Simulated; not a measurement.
# The 1T-TaSTe monolayer under a gate

Wanted: Fermi level and gate voltage of the 1T-TaSTe monolayer as it is charged.

Program: an electronic-structure code. Level of theory: plane-wave DFT, PBE-D3(BJ), built-in PAW. Results are calculated unless marked as measured.

### 1. Set-up

The cell holds 3 atoms: 1 Te, 1 Ta and 1 S. Its edges and angles: a = 3.763 Å, b = 3.763 Å, c = 37.795 Å, α = 90.0°, β = 90.0°, γ = 120.0°. Vacuum lies along c.

### 2. Relaxation

The starting cell is a guess, so the in-plane lattice and the atoms are relaxed first, with the slab cut off from its images along the normal.

input.yaml

```yaml
crystal:
  lattice:
    - [3.762645, 0.0, 0.0]
    - [-1.8813225, 3.2585461554, 0.0]
    - [0.0, 0.0, 37.7947247295]
  atoms:
    - { symbol: Te, position: [0.6666666667, 0.3333333333, 0.4550899662] }
    - { symbol: Ta, position: [0.0, 0.0, 0.5071116983], spin: 1.0 }
    - { symbol: S, position: [0.3333333333, 0.6666666667, 0.5449100338] }
  periodic: [true, true, false]
magnetization:
  spin_polarized: true
kpoints:
  mp_grid: { grid: [12, 12, 1] }
hamiltonian:
  xc: pbe
  dispersion: d3bj
scf:
  occupations: { method: fermi_dirac, width: 0.05 }
  convergence: { dr2_threshold: 1.0e-09 }
relax:
  f_tol: 0.004
  max_steps: 90
  cell: {}
output:
  write_potential: true
  write_density: true
  volumetric_format: npy
```

On the command line:

```
$ dft run input.yaml --threads 4 --pin off --max-ram 12288MiB --backend cpu --events-out ev --progress --plain --runs-dir out
```

Numbers of over 12 decimals in the logs are rounded to 6 here.

The log of the run:

```text
Warning: relax.cell: scf.convergence.dr2_threshold = 1e-9 eV is looser than the 1.672066973e-10 eV advised for a relaxation that steers and ends on the stress (1e-10 eV for each atom of the cell: 3, times the square of relax.cell.stress_2d_tol = 0.05 N/m over 13.4 Å (the atoms' height at the walk's start and 5 Å past either face), 3.733e-2 GPa, over a crystal's default 0.05). What an SCF threshold leaves in a stress goes as its square root, and in the free energy as the threshold itself, and one threshold admits the most on a small cell: [figures from the program's tests cut] Set scf.convergence.dr2_threshold to 1.672066973e-10 eV or tighter. [rest of the remark cut]
Engine: dft, aarch64-unknown-linux-gnu
Pseudopotentials: kind: paw
Pseudopotential: Te, paw, valence charge 16, recommended cutoff 420 eV (normal), Te.paw
Pseudopotential: Ta, paw, valence charge 13, recommended cutoff 420 eV (normal), Ta.paw
Pseudopotential: S, paw, valence charge 6, recommended cutoff 420 eV (normal), S.paw
Functional definition: PBE
  parameter kappa = 0.804
  parameter beta = 0.066725
  exchange = pbe_x(kappa = kappa, mu = beta*pi^2/3)
  correlation = pbe_c(beta = beta)
Crystal: 3 atoms, lattice volume = 463.392 Å³
Basis set: ecut = 420 eV, 9091 PW (Γ), exchange–correlation on 54×54×512 points (8 copies of the dense FFT grid, shifted against one another)
Bands: 22, of which v1, the nominal top of the filled ones, is band 18 counted from 1 (17 counted from 0)
Symmetry: 6 space group operations
Space group: P3m1 (ITA 156), of the structure as read, at distance tolerance 7.7e-5 Å
Magnetic group: BNS 156.49 (UNI 1279), of the structure as read, at distance tolerance 7.7e-5 Å
k-points: 19 of 144 (time reversal used)
Non-local potential: Te, projectors of the file, l = 0: 2, l = 1: 2, l = 2: 2, l = 3: 2
Non-local potential: Ta, projectors of the file, l = 0: 3, l = 1: 2, l = 2: 2, l = 3: 1
Non-local potential: S, projectors of the file, l = 0: 2, l = 1: 2, l = 2: 2
PAW form: soft (Blöchl's): semilocal exchange-correlation on the pseudo side does not see the compensation charge
PAW one-centre angular grid: Te, 590 points (default); XC on 64 Gauss nodes
PAW one-centre angular grid: Ta, 590 points (default); XC on 64 Gauss nodes
PAW one-centre angular grid: S, 110 points (default); XC on 64 Gauss nodes
Initial density: superposition of atomic densities (neutral atoms: chi_scale 0, normalization atom)
Starting moments: Σ|m| = 1 μB on 1 of 3 sites
Initial wavefunctions: pseudopotential atomic-orbital guess
Functional: x = pbe(κ = 0.804, μ = 0.219515), c = pbe(β = 0.066725)
SCF iter   1: F=—  HF=-17817.061392 eV  |F-HF|=—  |Δ(HF+E_count)|=         —  Δρ=8.64e-3 (↑8.64e-3 ↓7.17e-3)  dr2=2.05e0  dr2_m=2.33e-2  M=0.638 μB ∫|m|=0.784 μB  β_m=0.30  ethr=3.10e-3  ⟨swp⟩=15.3  Hψ=6564  notcnv=0
Mixer restart at iter 1: flushing history
preconditioner: auto → LDOS  [metal: Δε(μ)=0.056 eV  Ē_g=7.511 eV  σ=0.050 eV  W_gap=0.27  n_scr=20 (ndim 8)  ℏωp=7.1 eV  f_vac=0.796  D(μ)=1.91/eV (n_scr^D=10)]
spin=Collinear: LDOS preconditioning applied to the charge; magnetization (m = ρ↑ − ρ↓) channel mixes plain (no charge-response kernel on spin).
SCF iter   2: F=—  HF=-17816.748951 eV  |F-HF|=—  |Δ(HF+E_count)|=   3.12e-1  Δρ=6.14e-3 (↑6.14e-3 ↓4.99e-3)  dr2=9.08e-1  dr2_m=1.29e-2  M=0.612 μB ∫|m|=0.754 μB  β_m=0.57  ethr=3.10e-3  ⟨swp⟩=2.1  Hψ=1336  notcnv=0
SCF iter   3: F=—  HF=-17816.630340 eV  |F-HF|=—  |Δ(HF+E_count)|=   1.19e-1  Δρ=1.51e-3 (↑1.51e-3 ↓1.44e-3)  dr2=2.42e-2  dr2_m=1.40e-3  M=0.508 μB ∫|m|=0.651 μB  β_m=0.76  ethr=2.59e-3  ⟨swp⟩=4.2  Hψ=1755  notcnv=0
SCF iter   4: F=—  HF=-17816.650108 eV  |F-HF|=—  |Δ(HF+E_count)|=         —  Δρ=1.69e-3 (↑1.69e-3 ↓1.03e-3)  dr2=1.43e-2  dr2_m=6.79e-3  M=0.323 μB ∫|m|=0.433 μB  β_m=0.76  ethr=6.92e-5  ⟨swp⟩=3.6  Hψ=2371  notcnv=0
SCF iter   5: F=—  HF=-17816.649311 eV  |F-HF|=—  |Δ(HF+E_count)|=   7.97e-4  Δρ=7.53e-4 (↑6.56e-4 ↓7.53e-4)  dr2=3.53e-4  dr2_m=2.08e-3  M=0.260 μB ∫|m|=0.345 μB  β_m=0.88  ethr=4.07e-5  ⟨swp⟩=3.1  Hψ=1687  notcnv=0
SCF iter   6: F=—  HF=-17816.651919 eV  |F-HF|=—  |Δ(HF+E_count)|=   2.61e-3  Δρ=4.89e-4 (↑4.89e-4 ↓3.05e-4)  dr2=1.06e-3  dr2_m=5.78e-4  M=0.173 μB ∫|m|=0.222 μB  β_m=0.82  ethr=1.01e-6  ⟨swp⟩=4.3  Hψ=2158  notcnv=0
SCF iter   7: F=—  HF=-17816.652450 eV  |F-HF|=—  |Δ(HF+E_count)|=   5.31e-4  Δρ=2.03e-4 (↑2.03e-4 ↓1.65e-4)  dr2=8.47e-5  dr2_m=1.30e-4  M=0.109 μB ∫|m|=0.135 μB  β_m=0.77  ethr=1.01e-6  ⟨swp⟩=3.4  Hψ=1872  notcnv=0
SCF iter   8: F=—  HF=-17816.652672 eV  |F-HF|=—  |Δ(HF+E_count)|=   2.21e-4  Δρ=1.01e-4 (↑9.06e-5 ↓1.01e-4)  dr2=4.47e-6  dr2_m=3.81e-5  M=0.065 μB ∫|m|=0.079 μB  β_m=0.84  ethr=2.42e-7  ⟨swp⟩=3.5  Hψ=1950  notcnv=0
SCF iter   9: F=—  HF=-17816.652780 eV  |F-HF|=—  |Δ(HF+E_count)|=   1.09e-4  Δρ=4.03e-5 (↑3.54e-5 ↓4.03e-5)  dr2=4.03e-6  dr2_m=5.71e-6  M=0.020 μB ∫|m|=0.022 μB  β_m=0.92  ethr=1.28e-8  ⟨swp⟩=5.0  Hψ=2587  notcnv=0
SCF iter  10: F=—  HF=-17816.652789 eV  |F-HF|=—  |Δ(HF+E_count)|=   9.23e-6  Δρ=9.29e-6 (↑9.15e-6 ↓9.29e-6)  dr2=3.64e-7  dr2_m=3.11e-7  M=0.001 μB ∫|m|=0.001 μB  β_m=0.96  ethr=1.15e-8  ⟨swp⟩=3.9  Hψ=2079  notcnv=0
SCF iter  11: F=—  HF=-17816.652790 eV  |F-HF|=—  |Δ(HF+E_count)|=   3.46e-7  Δρ=3.31e-6 (↑3.27e-6 ↓3.31e-6)  dr2=2.36e-8  dr2_m=4.05e-8  M=-0.002 μB ∫|m|=0.003 μB  β_m=0.88  ethr=1.04e-9  ⟨swp⟩=3.3  Hψ=1926  notcnv=0
SCF iter  12: F=—  HF=-17816.652790 eV  |F-HF|=—  |Δ(HF+E_count)|=   1.04e-7  Δρ=1.66e-6 (↑1.66e-6 ↓1.44e-6)  dr2=2.72e-9  dr2_m=9.69e-9  M=-0.001 μB ∫|m|=0.001 μB  β_m=0.83  ethr=6.75e-11  ⟨swp⟩=4.3  Hψ=2179  notcnv=0
SCF iter  13: F=—  HF=-17816.652790 eV  |F-HF|=—  |Δ(HF+E_count)|=   2.87e-8  Δρ=5.34e-7 (↑5.34e-7 ↓5.11e-7)  dr2=2.09e-10  dr2_m=1.11e-9  M=-0.000 μB ∫|m|=0.000 μB  β_m=0.91  ethr=7.78e-12  ⟨swp⟩=4.7  Hψ=2341  notcnv=0
SCF iter  14: F=—  HF=-17816.652790 eV  |F-HF|=—  |Δ(HF+E_count)|=   2.95e-9  Δρ=3.96e-8 (↑3.96e-8 ↓3.46e-8)  dr2=1.58e-11  dr2_m=2.61e-12  M=-0.000 μB ∫|m|=0.000 μB  β_m=0.85  ethr=1.00e-12  ⟨swp⟩=4.9  Hψ=2473  notcnv=0
SCF iter  15: F=-17816.652790 eV  HF=-17816.652790 eV  |F-HF|=1.02e-10  |Δ(HF+E_count)|=  4.37e-10  Δρ=8.45e-9 (↑8.39e-9 ↓8.45e-9)  dr2=5.73e-13  dr2_m=1.39e-13  M=0.000 μB ∫|m|=0.000 μB  ethr=1.00e-12  ⟨swp⟩=8.0  Hψ=5232  notcnv=0
[...]
relax step   4: F+E_penalty+E_count = -17817.17453520 eV  Δ(F+E_penalty+E_count) = -3.113e-2 eV  max|allowed force component| = 1.269e-1 eV/Å  Δτ_max = 0.0492 Å  P = +0.472 N/m  Ω = 396.390 Å³  energy of the carried Pulay correction = +1.881e-3 eV  fix = [c, alpha, beta]  reactions: c +0.000 N/m  (13 SCF iters, accepted)
[...]
relax step   5: F+E_penalty+E_count = -17817.17651294 eV  Δ(F+E_penalty+E_count) = -1.978e-3 eV  max|allowed force component| = 3.094e-2 eV/Å  Δτ_max = 0.0116 Å  P = -0.050 N/m  Ω = 400.678 Å³  energy of the carried Pulay correction = +1.752e-3 eV  fix = [c, alpha, beta]  reactions: c -0.000 N/m  (10 SCF iters, accepted)
[...]
relax step   6: F+E_penalty+E_count = -17817.17656555 eV  Δ(F+E_penalty+E_count) = -5.261e-5 eV  max|allowed force component| = 1.082e-3 eV/Å  Δτ_max = 0.0013 Å  P = -0.002 N/m  Ω = 400.352 Å³  energy of the carried Pulay correction = +1.762e-3 eV  fix = [c, alpha, beta]  reactions: c -0.000 N/m  (8 SCF iters, accepted)
Basis set: ecut = 420 eV, 7789 PW (Γ), exchange–correlation on 48×48×512 points (8 copies of the dense FFT grid, shifted against one another)
Initial wavefunctions: pseudopotential atomic-orbital guess (no wavefunctions were taken with the density)
iter 1 solved again at ethr=2.41e-7 eV; its pass at ethr=3.10e-3 eV (dr2=8.44e-5 eV) is discarded
SCF iter   1: F=—  HF=-17817.175305 eV  |F-HF|=—  |Δ(HF+E_count)|=         —  Δρ=2.33e-5 (↑2.33e-5 ↓2.33e-5)  dr2=1.05e-6  dr2_m=3.97e-11  M=0.000 μB ∫|m|=0.000 μB  β_m=0.65  ethr=2.41e-7  ⟨swp⟩=6.2  Hψ=10782  notcnv=0
preconditioner: auto → LDOS  [metal: Δε(μ)=0.064 eV  Ē_g=7.941 eV  σ=0.050 eV  W_gap=0.31  n_scr=18 (ndim 8)  ℏωp=7.7 eV  f_vac=0.802  D(μ)=2.99/eV (n_scr^D=12)]
spin=Collinear: LDOS preconditioning applied to the charge; magnetization (m = ρ↑ − ρ↓) channel mixes plain (no charge-response kernel on spin).
SCF iter   2: F=—  HF=-17817.175387 eV  |F-HF|=—  |Δ(HF+E_count)|=   8.18e-5  Δρ=8.01e-6 (↑8.01e-6 ↓8.00e-6)  dr2=1.70e-7  dr2_m=3.45e-11  M=0.000 μB ∫|m|=0.000 μB  β_m=0.55  ethr=3.01e-9  ⟨swp⟩=3.1  Hψ=1841  notcnv=0
SCF iter   3: F=—  HF=-17817.175387 eV  |F-HF|=—  |Δ(HF+E_count)|=   3.15e-7  Δρ=2.24e-6 (↑2.24e-6 ↓2.23e-6)  dr2=1.02e-8  dr2_m=2.15e-11  M=0.000 μB ∫|m|=0.000 μB  β_m=0.63  ethr=4.86e-10  ⟨swp⟩=3.5  Hψ=1575  notcnv=0
SCF iter   4: F=—  HF=-17817.175387 eV  |F-HF|=—  |Δ(HF+E_count)|=   4.36e-8  Δρ=3.15e-7 (↑3.15e-7 ↓3.04e-7)  dr2=7.31e-10  dr2_m=1.28e-11  M=0.000 μB ∫|m|=0.000 μB  β_m=0.79  ethr=2.92e-11  ⟨swp⟩=3.1  Hψ=1742  notcnv=0
SCF iter   5: F=-17817.175387 eV  HF=-17817.175387 eV  |F-HF|=9.68e-10  |Δ(HF+E_count)|=   3.05e-9  Δρ=4.52e-8 (↑4.52e-8 ↓4.28e-8)  dr2=2.72e-11  dr2_m=2.37e-12  M=0.000 μB ∫|m|=0.000 μB  ethr=2.09e-12  ⟨swp⟩=11.7  Hψ=7161  notcnv=0
the starting moments were not kept: the SCF closed with an absolute magnetisation of 1.7e-5 μB, where they sum to 1 μB in size (1 site). That is at most 0.1 of that sum. Measured as dr2_m measures the in/out step, that magnetisation stands 3.8e-11 eV from none, at or under the dr2_threshold of 1.0e-9 eV: it is no larger than a step whose dr2_m would equal this threshold.
SCF 7 converged in 5 iterations: F = -17817.175387 eV  dr2 = 2.72e-11
relax step   7: F+E_penalty+E_count = -17817.17538723 eV  Δ(F+E_penalty+E_count) = +1.178e-3 eV  max|allowed force component| = 1.572e-3 eV/Å  Δτ_max = 0.0000 Å  P = -0.012 N/m  Ω = 400.352 Å³  fix = [c, alpha, beta]  reactions: c -0.000 N/m  stress off target by 1.22e-2 N/m on what of the cell is left free  SCF on the basis re-selected at this cell (its energy is not comparable with the rows above)  (5 SCF iters)
basis re-selected at this cell: Δ(F+E_penalty+E_count) = +1.178e-3 eV, ΔP = -0.011 N/m vs the last step (what re-selecting the basis moved, of the pressure what is left beyond the Pulay correction that the steps carried, after the strain that the cell walked since its last selection, with what the two solves' SCF thresholds leave and, on support functions, any second-order correction that the steps lacked; it is no measure of the basis error at this ecutwfc). The dense FFT grid was sized anew with the basis: this SCF ran on 24×24×256 points, the steps before it on 27×27×256, so part of this shift can come from that change (see relax.cell in the input reference). [rest of the remark cut]
WARN: The input density's exchange-correlation potential varies sharply where the density is thin. Do not read a vacuum level from v_tot or v_xc, or from such a field of the output density. On a cell that repeats whose density bears no net charge and no dipole along the vacuum's axis use v_es (v_loc + v_h of the components); under efield.dipole_correction with no amplitude use v_es + v_field, which holds any external [...]
SCF converged after 5 iterations
Magnetization: 0.0000 μB (17.5000 up, 17.5000 down)
Absolute magnetization: 0.0000 μB (∫|ρ↑−ρ↓|, with the PAW one-centre terms)
Spin contamination: 0.0000 ħ² per cell (⟨S²⟩ above its minimum at these occupations)
Per-site moments (μB) at R_I (Å): [(-1.0929636203350098e-7, 1.156522), (7.831532548710239e-6, 1.016662), (7.943893381272226e-7, 1.016662)]
Free energy (F): -17817.175387 eV
Harris-Foulkes:  -17817.175387 eV  (|F-HF|=9.68e-10)
Internal energy: -17817.152463 eV  (E = F + TS)
E sigma→0 (E₀):  -17817.163925 eV
Entropy (-TS):   -0.022924 eV (-7.641 meV/atom)
Fermi energy:    -4.510204 eV
--- Per-component energies (eV) ---
  E_band       = -971.730520
  E_kinetic    = 654.153287
  E_local      = -84124.335850  (includes V_loc(G=0)·N_el)
  E_nonlocal   = -267.480013
  E_hartree    = 41830.165713
  E_xc         = -440.229191
  E_vxc        = -396.104159  (∫ρ·V_xc dr)
  E_paw        = -13659.483791  (= ΣΔE_a)
  E_vpaw       = -498.295406  (= ΣTr[D̂ρ^β])
  E_aug_tail   = -0.000026  (compensation charges beyond the density's cutoff)
  E_ewald      = 38191.037225
  E_disp       = -0.979817  (pairwise vdW)
  E_smearing   = -0.022924  (= −TS)
  E_closure    = -0.000000  (closes the sum)
  Σ components = -17817.175387   (vs F -17817.175387, Δ=0.00e0)
--- Forces (eV/Å), atoms counted from 1 ---
  atom   1  Te     0.00000000    -0.00000000    -0.00157145
  atom   2  Ta     0.00000000     0.00000000     0.00100884
  atom   3  S     -0.00000000     0.00000000     0.00056412
  max |Σ_I F_I| component: 1.51e-6 eV/Å
--- 2D stress c σ (N/m, compression-positive) ---
       -0.012184      -0.000000      -0.000000
       -0.000000      -0.012184       0.000000
       -0.000000       0.000000      -0.000000
  P = ½ c Tr σ = -0.0122 N/m
--- Band table (eV; the first three rows and the last of 38) ---
  k-point 0 ↑: bands = [... 14 lower, -7.4660, -4.4148, -4.4148, -4.1467, -3.8844, -3.8844, -1.2071, -0.4503]
  k-point 1 ↑: bands = [... 14 lower, -7.1921, -5.1738, -4.8056, -4.3118, -3.5039, -3.4908, -1.0510, -0.9474]
  k-point 2 ↑: bands = [... 14 lower, -7.0030, -6.4016, -5.2569, -4.5501, -3.3337, -3.0570, -1.4543, -0.6762]
  k-point 18 ↓: bands = [... 14 lower, -8.1514, -7.9716, -7.6399, -3.5194, -3.2585, -3.2559, -0.8041, -0.2180]
  the weakly bound empty levels are not read free of the cell's end (no_gap_told)
--- Relaxed structure (6 steps of the walk, 6 accepted, 1 SCFs on fresh bases) ---
  F+E_penalty+E_count = -17817.17538723 eV   max|allowed force component| = 1.572e-3 eV/Å   (the final SCF, on the basis selected at the relaxed cell)
  cell:  # Å, volume = 400.3517 Å³
    - [3.497357, -1.9635263607188898e-17, 0]
    - [-1.748678, 3.028800, 0]
    - [0, 0, 37.7947247295]
  atoms:
    - { symbol: Te, position: [0.666667, 0.333333, 0.455596] }
    - { symbol: Ta, position: [0, 0, 0.507062] }
    - { symbol: S, position: [0.333333, 0.666667, 0.544454] }
```

Wall time 97 s (4 threads of Arm Neoverse V1, shared host); peak memory 0.94 GiB.

The steps of the relaxation:

```tsv
step	energy less that of the first step (eV)	largest force component (eV/Å)	volume (Å³)
1	0.0000	1.4210	463.39
2	-0.2480	1.3555	445.99
3	-0.4906	0.0904	418.70
4	-0.5217	0.1269	396.39
5	-0.5237	0.0309	400.68
6	-0.5238	0.0011	400.35
7*	-0.5226	0.0016	400.35
```

Relaxation steps marked * repeat the geometry before them on a plane-wave basis chosen anew for their cell, so energy and pressure can jump there.

The run keeps the 6 symmetry operations that it works with, so distortions that break them were not tested.

```tsv
cell as run	before	after	change
a (Å)	3.763	3.497	-7.1 %
b (Å)	3.763	3.497	-7.1 %
```

The atoms that moved most (Å, along periodic axes as changes of fractional coordinates times the final cell, across vacuum about the mean position):

```tsv
atom	dx	dy	dz	length
Te1	0.000	0.000	0.019	0.019
S3	0.000	0.000	-0.017	0.017
```

The relaxed structure:

```xyz
3
Lattice="3.4974 0.0000 0.0000 -1.7487 3.0288 0.0000 0.0000 0.0000 37.7947" Properties=species:S:1:pos:R:3
Te    1.7487    1.0096   17.2191
Ta    0.0000    0.0000   19.1643
S     0.0000    2.0192   20.5775
```

Numbers from this step:

```
energy at zero smearing : -17817.1639 eV
```

The lattice constant a goes from 3.763 to 3.497 Å.

(Continued in part 2 of 3.)

[Logs are printed without paths, hosts, clocks, repeated set-up lines and the standing remarks that a program may print on its own settings, such as how far it seeks lower states.]

[Hosts, paths, dates, database ids (printed as entryN), source tags and the programs' standing remarks are cut or masked in the printed files.]

[Maps of the electrostatic potential energy from the program leave out the sawtooth potential of an applied field or a dipole correction, so their vacuum need not be flat; planar profiles and work functions include it.]
